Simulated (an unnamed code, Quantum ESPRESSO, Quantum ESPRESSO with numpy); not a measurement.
# LaSb (invented, zincblende type): band edges in two programs, part 3 of 5

Aim: do two plane-wave programs agree on the gap, masses and deformation potentials of LaSb (invented, zincblende type)?

Quantum ESPRESSO 7.5 and the unnamed code; DFT PBE, scalar-relativistic, plane waves, GBRV ultrasoft pseudopotentials (the session's first sound run).

So far, gap (eV): step 4 (effective masses, Quantum ESPRESSO) 1.31.

### Step 5. Transport from the interpolated bands, Quantum ESPRESSO

The bands are interpolated by star functions and summed on a fine mesh. With rigid bands and one relaxation time τ, the Seebeck coefficient is free of τ and the conductivities scale with it.

This step: DFT PBE, scalar-relativistic, plane waves, GBRV ultrasoft pseudopotentials (Quantum ESPRESSO with numpy post-processing).

Numbers from this step:

```yaml
hole_density_of_states_mass_at_300_k: 6.61 m_e, all valleys
electron_density_of_states_mass_at_300_k: 6.75 m_e, all valleys; rough where light
gap_used: 1.308 eV
```

Mean of the diagonal. The Seebeck coefficient by n-type doping:

```
n-type doping (cm^-3)  300 K (μV/K)  600 K (μV/K)  900 K (μV/K)
               1.0e17          -935          -988           -14
               1.0e18          -736          -794          -576
               3.0e18          -642          -700          -687
               1.0e19          -538          -596          -618
               3.0e19          -444          -501          -526
               1.0e20          -341          -398          -423
               3.0e20          -249          -303          -328
               1.0e21          -151          -199          -222
```

Mean of the diagonal. Table of Seebeck coefficient by p-type doping:

```
p-type doping (cm^-3)  300 K (μV/K)  600 K (μV/K)  900 K (μV/K)
               1.0e17           913           971           186
               1.0e18           714           775           638
               3.0e18           620           681           689
               1.0e19           516           577           608
               3.0e19           421           482           516
               1.0e20           318           379           412
               3.0e20           225           284           318
               1.0e21           126           182           214
```

Settings: bands on 16×16×16 points, 940 star functions (5 a point), sums on 99×99×99; no shift of the gap.

### Step 6. Deformation potentials, Quantum ESPRESSO

Levels of different cells share no zero. Differences between bands need none; single edges are taken against the potential at the nuclei and a deep semicore band.

This step gave:

```yaml
bulk_modulus: 32.8 GPa
conduction_volume_potential: 3.415 eV, from the deepest semicore band
valence_volume_potential: 2.393 eV, from the deepest semicore band
c11: 33.6 GPa
c12: 32.3 GPa
c44: 3.6 GPa
u_of_the_delta_valleys: -2.347 eV, Herring-Vogt Xi_u of that conduction valley
effective_acoustic_potentials: 3.42 eV, electrons, as the scattering model takes them: the volume part, with a shear part where a uniaxial potential or b and d were obtained; below cubic symmetry the r.m.s. over the strain directions that were run, each counted once
volume_deformation_potential_of_the_gap: 1.023 eV, dE_gap/dlnV
pressure_coefficient_of_the_gap: -31.2 meV/GPa
```

Central differences at +-0.01; hydro per unit volume strain; trig: xy = yz = xz; mean over a degenerate set; potential at the nuclei: smooth potential under a Gaussian of 0.2 Å, mean over atoms; neither reference gives absolute potentials. Deformation, by row:

```
strain        band               point  kx (Å⁻¹)  ky (Å⁻¹)  kz (Å⁻¹)  dE/d(strain), from the electrostatic potential at the nuclei (eV)  the same from the deepest semicore band (eV)  lowest branch less the mean (eV)  highest branch less the mean (eV)
 hydro  conduction                   W    -0.863    -0.432         0                                                               2.44                                         3.415                                 -                                  -
 hydro  conduction  (0.13,-0.53,-0.34)     0.863    -0.282     0.052                                                              2.395                                          3.37                                 -                                  -
 hydro  conduction            Γ-X 0.82     0.707         0         0                                                              2.339                                         3.314                                 -                                  -
 hydro     valence                   W    -0.863    -0.432         0                                                              1.417                                         2.393                                 -                                  -
    zz  conduction                   W    -0.863    -0.432         0                                                               2.06                                         3.037                                 -                                  -
    zz  conduction                   W     0.863         0    -0.432                                                              3.187                                         4.165                                 -                                  -
    zz  conduction  (0.13,-0.53,-0.34)     0.863    -0.282     0.052                                                               2.64                                         3.617                                 -                                  -
    zz  conduction  (0.13,-0.53,-0.34)    -0.863     0.052    -0.282                                                              3.107                                         4.085                                 -                                  -
    zz  conduction  (0.13,-0.53,-0.34)    -0.282     0.052    -0.863                                                              1.425                                         2.402                                 -                                  -
    zz  conduction            Γ-X 0.82     0.707         0         0                                                              3.118                                         4.096                                 -                                  -
    zz  conduction            Γ-X 0.82         0         0     0.707                                                              0.771                                         1.748                                 -                                  -
    zz     valence                   W    -0.863    -0.432         0                                                              2.143                                          3.12                                 -                                  -
    zz     valence                   W     0.863         0    -0.432                                                             -0.029                                         0.949                                 -                                  -
  trig  conduction                   W    -0.863    -0.432         0                                                             -0.009                                        -0.009                                 -                                  -
  trig  conduction  (0.13,-0.53,-0.34)     0.863    -0.282     0.052                                                              0.118                                         0.118                                 -                                  -
  trig  conduction            Γ-X 0.82     0.707         0         0                                                             -0.035                                        -0.036                                 -                                  -
  trig     valence                   W    -0.863    -0.432         0                                                             -0.013                                        -0.013                                 -                                  -
```

One per cent more volume, by uniform scaling, moves the gap of 1.31 eV by +10 meV.

### Step 7. Zone-centre phonons and dielectric response, Quantum ESPRESSO

The response to fields and displacements at Γ gives ε∞, the Born charges and the optical modes.

This step: DFT PBE, scalar-relativistic, plane waves, GBRV ultrasoft pseudopotentials (Quantum ESPRESSO 7.5).

Input file ph.in:

```
phonons
 &inputph
    prefix='x',
    outdir='./tmp',
    fildyn='g.dyn',
    tr2_ph=1.0d-16,
    epsil=.true.,
 /
0.000000000 0.000000000 0.000000000
```

Input file scf.in:

```
 &control
    calculation='scf',
    prefix='x',
    outdir='./tmp',
    pseudo_dir='./pseudo',
    tprnfor=.true.,
    tstress=.true.,
 /
 &system
    ibrav=0,
    nat=2,
    ntyp=2,
    ecutwfc=40.0,
    ecutrho=240.0,
    occupations='fixed',
    nbnd=15,
 /
 &electrons
    conv_thr=1.0d-12,
    mixing_beta=0.7,
    electron_maxstep=100,
 /
ATOMIC_SPECIES
 La    138.9055  La.upf
 Sb    121.7600  Sb.upf
CELL_PARAMETERS angstrom
     0.000000000    3.639672518    3.639672518
     3.639672518    0.000000000    3.639672518
     3.639672518    3.639672518    0.000000000
ATOMIC_POSITIONS crystal
 La     0.000000000   0.000000000   0.000000000
 Sb     0.250000000   0.250000000   0.250000000
K_POINTS automatic
 6 6 6 0 0 0
```

On the command line:

```console
> OMP_NUM_THREADS=1 mpirun -n 4 ph.x -nk 4 -in ph.in > ph.out
```

Log:

```text
[banner, memory and clock lines left out]
Program PHONON v.7.5

     ./tmp/x.save/

     IMPORTANT: XC functional enforced from input :
     Exchange-correlation= PBE
                           (   1   4   3   4   0   0   0)
     Any further DFT definition will be discarded
     Please, verify this is what you really want

     G-vector sticks info

     Check: negative core charge=   -0.000004

     negative rho (up, down):  5.119E-02 0.000E+00
     Reading collected, re-writing distributed wavefunctions in ./tmp/

     Number and degeneracy of irreps per q-point
       N         xq(1)         xq(2)         xq(3)   N irreps
       1   0.000000000   0.000000000   0.000000000       2
        3   3

     Calculation of q =    0.0000000   0.0000000   0.0000000

     phonons

     bravais-lattice index     =            0
     lattice parameter (alat)  =       9.7269  a.u.
     unit-cell volume          =     650.7490 (a.u.)^3
     number of atoms/cell      =            2
     number of atomic types    =            2
     kinetic-energy cut-off    =      40.0000  Ry
     charge density cut-off    =     240.0000  Ry
     convergence threshold     =      1.0E-16
     beta                      =       0.7000
     number of iterations used =            4
     Exchange-correlation= PBE
                           (   1   4   3   4   0   0   0)

     celldm(1)=    9.72694  celldm(2)=    0.00000  celldm(3)=    0.00000
     celldm(4)=    0.00000  celldm(5)=    0.00000  celldm(6)=    0.00000

     crystal axes: (cart. coord. in units of alat)
               a(1) = (  0.0000  0.7071  0.7071 )
               a(2) = (  0.7071  0.0000  0.7071 )
               a(3) = (  0.7071  0.7071  0.0000 )

     reciprocal axes: (cart. coord. in units 2 pi/alat)
               b(1) = ( -0.7071  0.7071  0.7071 )
               b(2) = (  0.7071 -0.7071  0.7071 )
               b(3) = (  0.7071  0.7071 -0.7071 )

     Atoms inside the unit cell:

     Cartesian axes

     site n.  atom      mass           positions (alat units)
        1  La    138.9055   tau(    1) = (    0.00000    0.00000    0.00000  )
        2  Sb    121.7600   tau(    2) = (    0.35355    0.35355    0.35355  )

     Computing dynamical matrix for
                    q = (   0.0000000   0.0000000   0.0000000 )

     25 Sym.Ops. (with q -> -q+G )

     G cutoff =  575.1801  (  40821 G-vectors)     FFT grid: ( 48, 48, 48)
     G cutoff =  383.4534  (  22219 G-vectors)  smooth grid: ( 40, 40, 40)
     number of k points=    16
                       cart. coord. in units 2pi/alat
        k(    1) = (   0.0000000   0.0000000   0.0000000), wk =   0.0092593
        k(    2) = (   0.1178511   0.1178511  -0.1178511), wk =   0.0740741
        k(    3) = (   0.2357023   0.2357023  -0.2357023), wk =   0.0740741
        k(    4) = (  -0.3535534  -0.3535534   0.3535534), wk =   0.0370370
        k(    5) = (   0.2357023   0.0000000  -0.0000000), wk =   0.0555556
        k(    6) = (   0.3535534   0.1178511  -0.1178511), wk =   0.2222222
        k(    7) = (  -0.2357023  -0.4714045   0.4714045), wk =   0.2222222
        k(    8) = (  -0.1178511  -0.3535534   0.3535534), wk =   0.2222222
        k(    9) = (   0.0000000  -0.2357023   0.2357023), wk =   0.1111111
        k(   10) = (   0.4714045   0.0000000  -0.0000000), wk =   0.0555556
        k(   11) = (  -0.1178511  -0.5892557   0.5892557), wk =   0.2222222
        k(   12) = (  -0.0000000  -0.4714045   0.4714045), wk =   0.1111111
        k(   13) = (  -0.7071068   0.0000000   0.0000000), wk =   0.0277778
        k(   14) = (  -0.2357023  -0.4714045   0.7071068), wk =   0.2222222
        k(   15) = (  -0.1178511  -0.3535534   0.5892557), wk =   0.2222222
        k(   16) = (  -0.7071068   0.2357023   0.0000000), wk =   0.1111111

     PseudoPot. # 1 for La read from file:
     ./pseudo/La.upf
     Pseudo is Ultrasoft + core correction, Zval = 11.0
     Using radial grid of  995 points,  8 beta functions with:
                l(1) =   0
                l(2) =   0
                l(3) =   1
                l(4) =   1
                l(5) =   2
                l(6) =   2
                l(7) =   3
                l(8) =   3
     Q(r) pseudized with  8 coefficients,  rinner =    1.700   1.700   1.700
                                                       1.700   1.700   1.700
                                                       1.700

     PseudoPot. # 2 for Sb read from file:
     ./pseudo/Sb.upf
     Pseudo is Ultrasoft + core correction, Zval = 15.0
     Using radial grid of  891 points,  6 beta functions with:
                l(1) =   0
                l(2) =   0
                l(3) =   1
                l(4) =   1
                l(5) =   2
                l(6) =   2
     Q(r) pseudized with  8 coefficients,  rinner =    1.350   1.350   1.350
                                                       1.350   1.350

     Mode symmetry, T_d (-43m)  point group:

     Electric field:
     Dielectric constant
     Born effective charges as d Force / d E

     Atomic displacements:
     There are    2 irreducible representations

     Representation     1      3 modes -  To be done

     Representation     2      3 modes -  To be done

     Alpha used in Ewald sum =   2.3000

     negative rho (up, down):  5.119E-02 0.000E+00

     Electric Fields Calculation

      thresh= 1.000E-02 alpha_mix =  0.700 |ddv_scf|^2 =  6.737E-07

      thresh= 8.208E-05 alpha_mix =  0.700 |ddv_scf|^2 =  1.736E-07

      thresh= 4.166E-05 alpha_mix =  0.700 |ddv_scf|^2 =  2.496E-09

      thresh= 4.996E-06 alpha_mix =  0.700 |ddv_scf|^2 =  4.353E-10

      thresh= 2.086E-06 alpha_mix =  0.700 |ddv_scf|^2 =  6.786E-12

      thresh= 2.605E-07 alpha_mix =  0.700 |ddv_scf|^2 =  9.424E-14

      thresh= 3.070E-08 alpha_mix =  0.700 |ddv_scf|^2 =  3.289E-15

      thresh= 5.735E-09 alpha_mix =  0.700 |ddv_scf|^2 =  1.257E-16

      thresh= 1.121E-09 alpha_mix =  0.700 |ddv_scf|^2 =  3.605E-18

     End of electric fields calculation

          Dielectric constant in cartesian axis

          (       8.255571530      -0.000000000      -0.000000000 )
          (      -0.000000000       8.255571530       0.000000000 )
          (      -0.000000000       0.000000000       8.255571530 )

          Effective charges (d Force / dE) in cartesian axis without acoustic sum rule applied (asr)

           atom    1  La    Mean Z*:        3.03633
      Ex  (        3.03633        0.00000        0.00000 )
      Ey  (       -0.00000        3.03633        0.00000 )
      Ez  (       -0.00000        0.00000        3.03633 )
           atom    2  Sb    Mean Z*:       -3.03423
      Ex  (       -3.03423        0.00000        0.00000 )
      Ey  (        0.00000       -3.03423       -0.00000 )
      Ez  (        0.00000       -0.00000       -3.03423 )

          Effective charges Sum: Mean:        0.00209
              0.00209        0.00000        0.00000
              0.00000        0.00209       -0.00000
              0.00000        0.00000        0.00209

          Effective charges (d Force / dE) in cartesian axis with asr applied:
           atom    1  La    Mean Z*:        3.03528
      E*x (        3.03528       -0.00000        0.00000 )
      E*y (       -0.00000        3.03528        0.00000 )
      E*z (       -0.00000        0.00000        3.03528 )
           atom    2  Sb    Mean Z*:       -3.03528
      E*x (       -3.03528        0.00000       -0.00000 )
      E*y (        0.00000       -3.03528       -0.00000 )
      E*z (        0.00000       -0.00000       -3.03528 )

     Representation #   1 modes #   1   2   3

     Self-consistent Calculation

      thresh= 1.000E-02 alpha_mix =  0.700 |ddv_scf|^2 =  1.746E-06

      thresh= 1.322E-04 alpha_mix =  0.700 |ddv_scf|^2 =  5.988E-07

      thresh= 7.738E-05 alpha_mix =  0.700 |ddv_scf|^2 =  1.831E-09

      thresh= 4.279E-06 alpha_mix =  0.700 |ddv_scf|^2 =  1.962E-10

      thresh= 1.401E-06 alpha_mix =  0.700 |ddv_scf|^2 =  4.091E-12

      thresh= 2.023E-07 alpha_mix =  0.700 |ddv_scf|^2 =  1.158E-13

      thresh= 3.403E-08 alpha_mix =  0.700 |ddv_scf|^2 =  1.810E-15

      thresh= 4.254E-09 alpha_mix =  0.700 |ddv_scf|^2 =  6.702E-17

     End of self-consistent calculation

     Convergence has been achieved

     Representation #   2 modes #   4   5   6

     Self-consistent Calculation

      thresh= 1.000E-02 alpha_mix =  0.700 |ddv_scf|^2 =  2.755E-07

      thresh= 5.249E-05 alpha_mix =  0.700 |ddv_scf|^2 =  8.379E-08

      thresh= 2.895E-05 alpha_mix =  0.700 |ddv_scf|^2 =  6.073E-10

      thresh= 2.464E-06 alpha_mix =  0.700 |ddv_scf|^2 =  8.153E-11

      thresh= 9.029E-07 alpha_mix =  0.700 |ddv_scf|^2 =  4.811E-13

      thresh= 6.936E-08 alpha_mix =  0.700 |ddv_scf|^2 =  3.698E-15

      thresh= 6.081E-09 alpha_mix =  0.700 |ddv_scf|^2 =  1.001E-16

      thresh= 1.001E-09 alpha_mix =  0.700 |ddv_scf|^2 =  4.486E-18

     End of self-consistent calculation

     Convergence has been achieved

     Number of q in the star =    1
     List of q in the star:
          1   0.000000000   0.000000000   0.000000000

          Dielectric constant in cartesian axis

          (       8.255571530      -0.000000000      -0.000000000 )
          (      -0.000000000       8.255571530       0.000000000 )
          (      -0.000000000       0.000000000       8.255571530 )

          Effective charges (d Force / dE) in cartesian axis without acoustic sum rule applied (asr)

           atom    1  La    Mean Z*:        3.03633
      Ex  (        3.03633        0.00000        0.00000 )
      Ey  (       -0.00000        3.03633        0.00000 )
      Ez  (       -0.00000        0.00000        3.03633 )
           atom    2  Sb    Mean Z*:       -3.03423
      Ex  (       -3.03423        0.00000        0.00000 )
      Ey  (        0.00000       -3.03423       -0.00000 )
      Ez  (        0.00000       -0.00000       -3.03423 )

          Effective charges Sum: Mean:        0.00209
              0.00209        0.00000        0.00000
              0.00000        0.00209       -0.00000
              0.00000        0.00000        0.00209

          Effective charges (d Force / dE) in cartesian axis with asr applied:
           atom    1  La    Mean Z*:        3.03528
      E*x (        3.03528       -0.00000        0.00000 )
      E*y (       -0.00000        3.03528        0.00000 )
      E*z (       -0.00000        0.00000        3.03528 )
           atom    2  Sb    Mean Z*:       -3.03528
      E*x (       -3.03528        0.00000       -0.00000 )
      E*y (        0.00000       -3.03528       -0.00000 )
      E*z (        0.00000       -0.00000       -3.03528 )

     Diagonalizing the dynamical matrix

     q = (    0.000000000   0.000000000   0.000000000 )

 **************************************************************************
     freq (    1) =      -0.141108 [THz] =      -4.706840 [cm-1]
     freq (    2) =      -0.141108 [THz] =      -4.706840 [cm-1]
     freq (    3) =      -0.141108 [THz] =      -4.706840 [cm-1]
     freq (    4) =       3.987354 [THz] =     133.003801 [cm-1]
     freq (    5) =       3.987354 [THz] =     133.003801 [cm-1]
     freq (    6) =       3.987354 [THz] =     133.003801 [cm-1]
 **************************************************************************

     Mode symmetry, T_d (-43m)  point group:

     freq (   1-   3) =         -4.7  [cm-1]   --> T_2  G_15 P_4   I+R
     freq (   4-   6) =        133.0  [cm-1]   --> T_2  G_15 P_4   I+R
```

Numbers from this step:

- Γ frequencies: -4.71, -4.71, -4.71, 133, 133, 133 cm⁻¹ (negative: imaginary), no sum rule, no LO-TO term
- Γ symmetry: T_2 G_15 P_4 I+R, T_2 G_15 P_4 I+R, T_2 G_15 P_4 I+R, T_2 G_15 P_4 I+R, T_2 G_15 P_4 I+R, T_2 G_15 P_4 I+R

ε∞:

```
8.26 0.00 0.00
0.00 8.26 0.00
0.00 0.00 8.26
```

Born charge (rows field, columns displacement), before the sum rule (e), principal values of the symmetric part by kind of site:

```
atom  atoms with these values    low  middle   high   mean
 La1                        1   3.04    3.04   3.04   3.04
 Sb2                        1  -3.03   -3.03  -3.03  -3.03
```

In full for La1:

```
3.04 0.00 0.00
0.00 3.04 0.00
0.00 0.00 3.04
```

Normalised displacements of the dynamical-matrix file; no sum rule. Modes at Γ, with each element's share of the kinetic energy:

```
mode  frequency (cm⁻¹)          symmetry  La %  Sb %
   1              -4.7  T_2 G_15 P_4 I+R    53    47
   2              -4.7  T_2 G_15 P_4 I+R    53    47
   3              -4.7  T_2 G_15 P_4 I+R    53    47
   4             133.0  T_2 G_15 P_4 I+R    47    53
   5             133.0  T_2 G_15 P_4 I+R    47    53
   6             133.0  T_2 G_15 P_4 I+R    47    53
```

Displacements in mode 4 (133.0 cm⁻¹), the largest set to 1:
```
La1 -0.16 -0.88 -0.28
Sb2  0.18  1.00  0.31
```

The ε∞ is isotropic, 8.26. Mean Born charge (rows field, columns displacement), before the sum rule: La1 3.04, Sb2 -3.03 e.

(Continued in part 4 of 5.)

[Launcher and loader lines and one remark on files are left out of these logs.]

[Logs are printed without paths, hosts, clocks, repeated set-up lines and the standing remarks that a program may print on its own settings, such as how far it seeks lower states.]

[Hosts, paths, dates, database ids (printed as entryN), source tags and the programs' standing remarks are cut or masked in the printed files.]
